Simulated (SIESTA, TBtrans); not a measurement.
# Green-function transport: 1 layer of Pt in Cu(111), on the host's in-plane sites, first of a series

Aim: the trend of the conductance over a series that starts from 1 layer of Pt in Cu(111), on the host's in-plane sites. The current runs along the third cell vector; the first and last atoms are layers of the leads.

Main program and level: SIESTA 5.4.2 and TBtrans 5.4.2; LDA, numerical atomic orbitals (SZP), PseudoDojo norm-conserving files converted to PSML; Green functions with half-infinite leads, in the first sound run; inputs show where later runs differ.

### 1. The starting structure

The cell holds 15 atoms: 14 Cu and 1 Pt. Its edges and angles: a = 2.574 Å, b = 2.574 Å, c = 32.148 Å, α = 90.0°, β = 90.0°, γ = 60.0°. Regions: left electrode layer, 3 atoms (3 Cu); scattering region, 9 atoms (8 Cu and 1 Pt); right electrode layer, 3 atoms (3 Cu). The structure's axis is c.

Structure file:

```xyz
15
Lattice="2.5739 0.0000 0.0000 1.2869 2.2290 0.0000 0.0000 0.0000 32.1483" Properties=species:S:1:pos:R:3 pbc="T T T"
Cu    0.0000    0.0000    1.0508
Cu    1.2869    0.7430    3.1523
Cu    2.5739    1.4860    5.2539
Cu    0.0000    0.0000    7.3554
Cu    1.2869    0.7430    9.4570
Cu    2.5739    1.4860   11.5586
Pt    0.0000    0.0000   13.9726
Cu    1.2869    0.7430   16.3866
Cu    2.5739    1.4860   18.4882
Cu    0.0000    0.0000   20.5897
Cu    1.2869    0.7430   22.6913
Cu    2.5739    1.4860   24.7928
Cu    0.0000    0.0000   26.8944
Cu    1.2869    0.7430   28.9960
Cu    2.5739    1.4860   31.0975
```

### 2. Bulk run of the lead

First the electrode alone: a periodic run of one principal layer, saved for the self-energies. Its Fermi level is the reference for all that follows.

ELEC.fdf reads:

```
SystemLabel ELEC
NumberOfAtoms 3
NumberOfSpecies 2
%block ChemicalSpeciesLabel
  1 29 Cu
  2 78 Pt
%endblock ChemicalSpeciesLabel
LatticeConstant 1.0 Ang
%block LatticeVectors
  2.573869 0.000000 0.000000
  1.286934 2.229036 0.000000
  0.000000 0.000000 6.304665
%endblock LatticeVectors
AtomicCoordinatesFormat Ang
%block AtomicCoordinatesAndAtomicSpecies
  0.000000 0.000000 1.050777 1
  1.286934 0.743012 3.152332 1
  2.573869 1.486024 5.253887 1
%endblock AtomicCoordinatesAndAtomicSpecies
XC.Functional LDA
XC.Authors PW92
PAO.BasisSize SZP
PAO.EnergyShift 0.01 Ry
PAO.SplitNorm 0.15
Mesh.Cutoff 300 Ry
ElectronicTemperature 300 K
Spin non-polarized
MaxSCFIterations 200
SCF.MustConverge true
SCF.DM.Tolerance 0.0001
SCF.H.Tolerance 0.001 eV
SCF.Mixer.Method Pulay
SCF.Mixer.Weight 0.05
SCF.Mixer.History 10
WriteMullikenPop 1
%block kgrid.MonkhorstPack
  10 0 0 0.0
  0 10 0 0.0
  0 0 16 0.0
%endblock kgrid.MonkhorstPack
Diag.ParallelOverK true
TS.HS.Save true
TS.DE.Save true
```

Launch:

```console
OMP_NUM_THREADS=1 mpirun -n 4 siesta ELEC.fdf > s0.lead.out
```

The program printed:

```text
[set-up: chosen lines alone; mixer, timer, moment and ruler lines and repeats of a warning are left out throughout]
                           *  WELCOME TO SIESTA  *
reinit: Reading from file ELEC.fdf
reinit: System Label: ELEC
Semicore shell(s) with  8 electrons included in the valence for Cu
Semicore shell(s) with  8 electrons included in the valence for Pt
%block PAO.Basis                 # Define Basis set
# WARNING: This information might be incomplete!
Cu                    5                    # Species label, number of l-shells
 n=3   0   1                         # n, l, Nzeta
   2.156
   1.000
 n=4   0   1                         # n, l, Nzeta
   6.229
   1.000
 n=3   1   1                         # n, l, Nzeta
   2.393
   1.000
 n=4   1   1                         # n, l, Nzeta
   6.229
   1.000
 n=3   2   1                         # n, l, Nzeta
   4.057
   1.000
Pt                    5                    # Species label, number of l-shells
 n=5   0   1                         # n, l, Nzeta
   2.496
   1.000
 n=6   0   1                         # n, l, Nzeta
   6.317
   1.000
 n=5   1   1                         # n, l, Nzeta
   2.949
   1.000
 n=6   1   1                         # n, l, Nzeta
   6.317
   1.000
 n=5   2   1                         # n, l, Nzeta
   4.859
   1.000
%endblock PAO.Basis
siesta: System type = bulk
initatomlists: Number of atoms, orbitals, and projectors:      3    39    54
redata: Spin configuration                          = none
redata: Mesh Cutoff                                 =   300.0000 Ry
redata: Max. number of SCF Iter                     =      200
Total number of electrons:    57.000000
siesta: k-grid: Number of k-points = 860
Attempting to read DM from file... Failed...
InitMesh: MESH = 24 x 24 x 72 = 41472
InitMesh: Mesh cutoff (required, used) =   300.000   320.398 Ry
[...]
iscf     Eharris(eV)        E_KS(eV)     FreeEng(eV)     dDmax    Ef(eV) dHmax(eV)
   scf:    1   -15389.637340   -15438.856006   -15438.863791  0.896170  3.329906 21.233965
   scf:    2   -15448.434317   -15443.732350   -15443.739823  0.119237  2.651045 18.785601
   scf:    3   -15467.792249   -15461.616651   -15461.618527  0.571895 -1.640563  0.788187
   scf:    4   -15461.622361   -15461.653084   -15461.655202  0.028047 -1.399177  0.777796
   scf:    5   -15460.886844   -15461.330005   -15461.333038  0.039247 -1.210983  2.412353
   scf:    6   -15461.816475   -15461.668794   -15461.670729  0.049683 -1.573494  0.012050
   scf:    7   -15461.668729   -15461.668769   -15461.670699  0.000410 -1.577196  0.012019
   scf:    8   -15461.668783   -15461.668776   -15461.670709  0.000125 -1.585608  0.020389
mix: Pulay -- inversion failed, > SVD [rank/size] 3 / 7
   scf:    9   -15461.668801   -15461.668793   -15461.670730  0.000331 -1.583074  0.003238
   scf:   10   -15461.668793   -15461.668793   -15461.670731  0.000026 -1.582770  0.001741
   scf:   11   -15461.668793   -15461.668793   -15461.670731  0.000007 -1.582630  0.001243
   scf:   12   -15461.668793   -15461.668793   -15461.670731  0.000031 -1.582238  0.000878
SCF Convergence by DM+H criterion
max |DM_out - DM_in|         :     0.0000306680
max |H_out - H_in|      (eV) :     0.0008783737
SCF cycle converged after 12 iterations
[...]
siesta: E_KS(eV) =           -15461.6688
[...]
Max    0.000018    constrained
[...]
siesta: Final energy (eV):
siesta:  Band Struct. =   -2126.934770
siesta:       Kinetic =    7047.090226
siesta:       Hartree =    4613.743758
siesta:         Edftu =       0.000000
siesta:       Eso     =       0.000000
siesta:    Ext. field =       0.000000
siesta:         Exch. =   -1740.060767
siesta:         Corr. =    -135.109074
siesta:     Bulk bias =       0.000000
siesta:   Exch.-corr. =   -1875.169841
siesta:  Ion-electron =  -16452.604173
siesta:       Ion-ion =   -8794.728763
siesta:       Ekinion =       0.000000
siesta: D3 dispersion =       0.000000
siesta:         Total =  -15461.668793
siesta:         Fermi =      -1.582238
[...]
WARNING: BASIS_ENTHALPY and BASIS_HARRIS_ENTHALPY files are deprecated. They will be removed in future releases.
[...]
Mulliken Atomic Populations:
Atom #   charge [q] valence [e]  Species
     1     0.000000   19.000000  Cu
     2    -0.000000   19.000000  Cu
     3    -0.000000   19.000000  Cu
--------------------
 Total    -0.000000
[...]
Job completed
Job completed
```

It took 11 s on 4 MPI ranks of Arm Neoverse N1, shared host; peak memory 0.64 GiB.

This step gave:

- free energy: -15461.6707 eV
- Fermi energy: -1.582 eV
- orbitals: 39
- largest coupling past the next principal layer: 0 eV

SIESTA lists orbital radii in bohr. The longest on the lead's atoms, 6.23 bohr, is 3.30 Å, so two such orbitals overlap up to 6.59 Å; the nearest atoms of layers two apart are 8.54 Å apart. The projectors of the pseudopotentials let the Hamiltonian reach a little farther than the overlap.

The open system couples each principal layer to its neighbours alone. The stored Hamiltonian has no element past the next layer.

### 3. The junction at zero bias, 15 atoms, case layers 1

This step: LDA, numerical atomic orbitals (SZP), PseudoDojo norm-conserving files converted to PSML; periodic run of the junction (SIESTA 5.4.2).

The junction runs as a periodic cell, and its Hamiltonian is saved for the transmission.

DEV.fdf reads:

```
SystemLabel DEV
NumberOfAtoms 15
NumberOfSpecies 2
%block ChemicalSpeciesLabel
  1 29 Cu
  2 78 Pt
%endblock ChemicalSpeciesLabel
LatticeConstant 1.0 Ang
%block LatticeVectors
  2.573869 0.000000 0.000000
  1.286934 2.229036 0.000000
  0.000000 0.000000 32.148286
%endblock LatticeVectors
AtomicCoordinatesFormat Ang
%block AtomicCoordinatesAndAtomicSpecies
  0.000000 0.000000 1.050777 1
  1.286934 0.743012 3.152332 1
  2.573869 1.486024 5.253887 1
  0.000000 0.000000 7.355442 1
  1.286934 0.743012 9.456997 1
  2.573869 1.486024 11.558552 1
  0.000000 0.000000 13.972588 2
  1.286934 0.743012 16.386624 1
  2.573869 1.486024 18.488179 1
  0.000000 0.000000 20.589734 1
  1.286934 0.743012 22.691289 1
  2.573869 1.486024 24.792844 1
  0.000000 0.000000 26.894399 1
  1.286934 0.743012 28.995954 1
  2.573869 1.486024 31.097509 1
%endblock AtomicCoordinatesAndAtomicSpecies
XC.Functional LDA
XC.Authors PW92
PAO.BasisSize SZP
PAO.EnergyShift 0.01 Ry
PAO.SplitNorm 0.15
Mesh.Cutoff 300 Ry
ElectronicTemperature 300 K
Spin non-polarized
MaxSCFIterations 200
SCF.MustConverge true
SCF.DM.Tolerance 0.0001
SCF.H.Tolerance 0.001 eV
SCF.Mixer.Method Pulay
SCF.Mixer.Weight 0.05
SCF.Mixer.History 10
WriteMullikenPop 1
%block kgrid.MonkhorstPack
  10 0 0 0.0
  0 10 0 0.0
  0 0 2 0.0
%endblock kgrid.MonkhorstPack
%block TS.Elecs
  Left
  Right
%endblock TS.Elecs
%block TS.Elec.Left
  HS ELEC.TSHS
  DM-init bulk
  chemical-potential Left
  semi-inf-direction -A3
  electrode-position 1
  bulk true
  Eta 0.0001 eV
  Out-of-core true
  tbt.Out-of-core false
%endblock TS.Elec.Left
%block TS.Elec.Right
  HS ELEC.TSHS
  DM-init bulk
  chemical-potential Right
  semi-inf-direction +A3
  electrode-position end -1
  bulk true
  Eta 0.0001 eV
  Out-of-core true
  tbt.Out-of-core false
%endblock TS.Elec.Right
%block TS.ChemPots
  Left
  Right
%endblock TS.ChemPots
%block TS.ChemPot.Left
  mu V/2
  contour.eq
    begin
      C-Left
      T-Left
    end
%endblock TS.ChemPot.Left
%block TS.Contour.C-Left
  part circle
  from -130.0 eV + V/2 to -10 kT + V/2
  points 40
  method g-legendre
%endblock TS.Contour.C-Left
%block TS.Contour.T-Left
  part tail
  from prev to inf
  points 10
  method g-fermi
%endblock TS.Contour.T-Left
%block TS.ChemPot.Right
  mu -V/2
  contour.eq
    begin
      C-Right
      T-Right
    end
%endblock TS.ChemPot.Right
%block TS.Contour.C-Right
  part circle
  from -130.0 eV - V/2 to -10 kT - V/2
  points 40
  method g-legendre
%endblock TS.Contour.C-Right
%block TS.Contour.T-Right
  part tail
  from prev to inf
  points 10
  method g-fermi
%endblock TS.Contour.T-Right
TS.Elecs.Neglect.Principal true
TS.Contours.Eq.Pole 2.5 eV
%block TS.Contours.nEq
  neq
%endblock TS.Contours.nEq
%block TS.Contour.nEq.neq
  part line
  from -|V|/2 - 5 kT to |V|/2 + 5 kT
  delta 0.02 eV
  method mid-rule
%endblock TS.Contour.nEq.neq
Diag.ParallelOverK true
SaveElectrostaticPotential true
DM.UseSaveDM true
SolutionMethod diagon
TS.HS.Save true
```

Launch:

```console
OMP_NUM_THREADS=1 mpirun -n 4 siesta DEV.fdf > s0.scf0.out
```

The program printed:

```text
[set-up: chosen lines alone; mixer, timer, moment and ruler lines and repeats of a warning are left out throughout]
                           *  WELCOME TO SIESTA  *
reinit: Reading from file DEV.fdf
reinit: System Label: DEV
Semicore shell(s) with  8 electrons included in the valence for Cu
Semicore shell(s) with  8 electrons included in the valence for Pt
# WARNING: This information might be incomplete!
siesta: System type = bulk
initatomlists: Number of atoms, orbitals, and projectors:     15   195   284
redata: Spin configuration                          = none
redata: Mesh Cutoff                                 =   300.0000 Ry
redata: Max. number of SCF Iter                     =      200
Total number of electrons:   284.000000
siesta: k-grid: Number of k-points = 116
Attempting to read DM from file... Failed...
InitMesh: MESH = 24 x 24 x 360 = 207360
InitMesh: Mesh cutoff (required, used) =   300.000   320.398 Ry
[...]
iscf     Eharris(eV)        E_KS(eV)     FreeEng(eV)     dDmax    Ef(eV) dHmax(eV)
   scf:    1   -75042.872035   -75493.731940   -75493.750466  0.899641  3.212340118.333413
   scf:    2   -47539.709690   -66753.587575   -66753.613831  1.204736  4.402737**********
   scf:    3   -74755.850585   -75583.632117   -75583.654088  1.204812  2.343933 88.057432
   scf:    4   -75564.881927   -75617.747513   -75617.769421  0.113744  2.128501 39.489726
   scf:    5   -75664.661646   -75653.205090   -75653.230517  0.114771  1.476568 22.277456
   scf:    6   -75677.486726   -75672.050423   -75672.076790  0.158982  0.606723 39.572845
   scf:    7   -75715.185173   -75705.016448   -75705.029173  0.227101 -1.069549 19.180173
   scf:    8   -75704.603508   -75706.361835   -75706.374331  0.020819 -1.219341 16.512603
   scf:    9   -75709.412805   -75708.453888   -75708.463634  0.038779 -1.514190  9.773597
   scf:   10   -75709.317335   -75709.169858   -75709.179328  0.016596 -1.558318  1.446538
   scf:   11   -75707.997300   -75708.824709   -75708.834095  0.013134 -1.594021  7.649150
   scf:   12   -75709.261005   -75709.218300   -75709.228219  0.027904 -1.557997  0.993067
   scf:   13   -75705.602639   -75708.033142   -75708.044424  0.050218 -1.570821 13.443372
   scf:   14   -75708.657281   -75709.181476   -75709.190879  0.053104 -1.601717  2.801559
   scf:   15   -75709.247291   -75709.223487   -75709.232976  0.007197 -1.602392  1.319773
   scf:   16   -75709.236066   -75709.231938   -75709.241439  0.004410 -1.609690  0.430102
   scf:   17   -75709.226846   -75709.232016   -75709.241558  0.003478 -1.614619  0.527401
   scf:   18   -75709.234292   -75709.233499   -75709.243053  0.001460 -1.615970  0.187669
   scf:   19   -75709.232897   -75709.233615   -75709.243204  0.002386 -1.620381  0.204369
   scf:   20   -75709.232447   -75709.233118   -75709.242730  0.001042 -1.623388  0.362465
   scf:   21   -75709.234185   -75709.233848   -75709.243483  0.000594 -1.624857  0.109624
   scf:   22   -75709.233934   -75709.233918   -75709.243554  0.000298 -1.625013  0.017424
   scf:   23   -75709.233908   -75709.233917   -75709.243555  0.000136 -1.625219  0.025315
   scf:   24   -75709.233923   -75709.233922   -75709.243559  0.000073 -1.625629  0.004536
   scf:   25   -75709.233923   -75709.233923   -75709.243560  0.000061 -1.625773  0.002739
   scf:   26   -75709.233922   -75709.233922   -75709.243561  0.000062 -1.625864  0.001337
   scf:   27   -75709.233923   -75709.233923   -75709.243561  0.000034 -1.625886  0.000526
SCF Convergence by DM+H criterion
max |DM_out - DM_in|         :     0.0000344875
max |H_out - H_in|      (eV) :     0.0005263894
SCF cycle converged after 27 iterations
[...]
siesta: E_KS(eV) =           -75709.2339
[...]
Max    0.246975    constrained
[...]
siesta: Final energy (eV):
siesta:  Band Struct. =  -10518.394566
siesta:       Kinetic =   33905.125685
siesta:       Hartree =   23630.849320
siesta:         Edftu =       0.000000
siesta:       Eso     =       0.000000
siesta:    Ext. field =       0.000000
siesta:         Exch. =   -8712.477211
siesta:         Corr. =    -682.482050
siesta:     Bulk bias =       0.000000
siesta:   Exch.-corr. =   -9394.959261
siesta:  Ion-electron =  -82124.960708
siesta:       Ion-ion =  -41725.288959
siesta:       Ekinion =       0.000000
siesta: D3 dispersion =       0.000000
siesta:         Total =  -75709.233923
siesta:         Fermi =      -1.625886
siesta: Atomic forces (eV/Ang):
siesta:      1    0.000000    0.000000   -0.013878
siesta:      2   -0.000000    0.000000    0.006335
siesta:      3   -0.000001   -0.000001    0.024421
siesta:      4    0.000000    0.000000   -0.009834
siesta:      5    0.000001    0.000001    0.023529
siesta:      6   -0.000000    0.000000    0.246975
siesta:      7    0.000000   -0.000000   -0.002536
siesta:      8    0.000000    0.000000   -0.241493
siesta:      9   -0.000001    0.000000   -0.025890
siesta:     10   -0.000000   -0.000000    0.010819
siesta:     11    0.000001    0.000001   -0.025379
siesta:     12   -0.000000   -0.000001   -0.004478
siesta:     13    0.000000   -0.000000    0.013424
siesta:     14   -0.000000    0.000000   -0.020158
siesta:     15   -0.000001    0.000001    0.017693
siesta: ----------------------------------------
siesta:    Tot   -0.000001    0.000002   -0.000453
[...]
WARNING: BASIS_ENTHALPY and BASIS_HARRIS_ENTHALPY files are deprecated. They will be removed in future releases.
[...]
Mulliken Atomic Populations:
Atom #   charge [q] valence [e]  Species
     1     0.000119   18.999881  Cu
     2    -0.000715   19.000715  Cu
     3    -0.002974   19.002974  Cu
     4    -0.004087   19.004087  Cu
     5    -0.034925   19.034925  Cu
     6     0.050131   18.949869  Cu
     7    -0.014775   18.014775  Pt
     8     0.050141   18.949859  Cu
     9    -0.034933   19.034933  Cu
    10    -0.004077   19.004077  Cu
    11    -0.002984   19.002984  Cu
    12    -0.000706   19.000706  Cu
    13     0.000117   18.999883  Cu
    14    -0.000164   19.000164  Cu
    15    -0.000168   19.000168  Cu
--------------------
 Total     0.000000
[...]
Job completed
Job completed
```

The job ended after 70 s (4 MPI ranks; peak memory 0.77 GiB).

This step gave:

- free energy: -75709.2436 eV
- Fermi energy: -1.626 eV
- orbitals: 195
- lead step: -0.006171 eV

This run is periodic; the leads' self-energies come in only at the next step. Counted from each run's Fermi level, the end layer's on-site energies lie 0.0062 eV from those of the bulk electrode, a small step on average.

(Continued in part 2 of 3.)

[Logs are printed without paths, hosts, clocks, repeated set-up lines and the standing remarks that a program may print on its own settings, such as how far it seeks lower states.]

[Hosts, paths, dates, database ids (printed as entryN), source tags and the programs' standing remarks are cut or masked in the printed files.]

[The hand estimate by Mott's formula is printed only where it lies within 25 % of the full integral.]
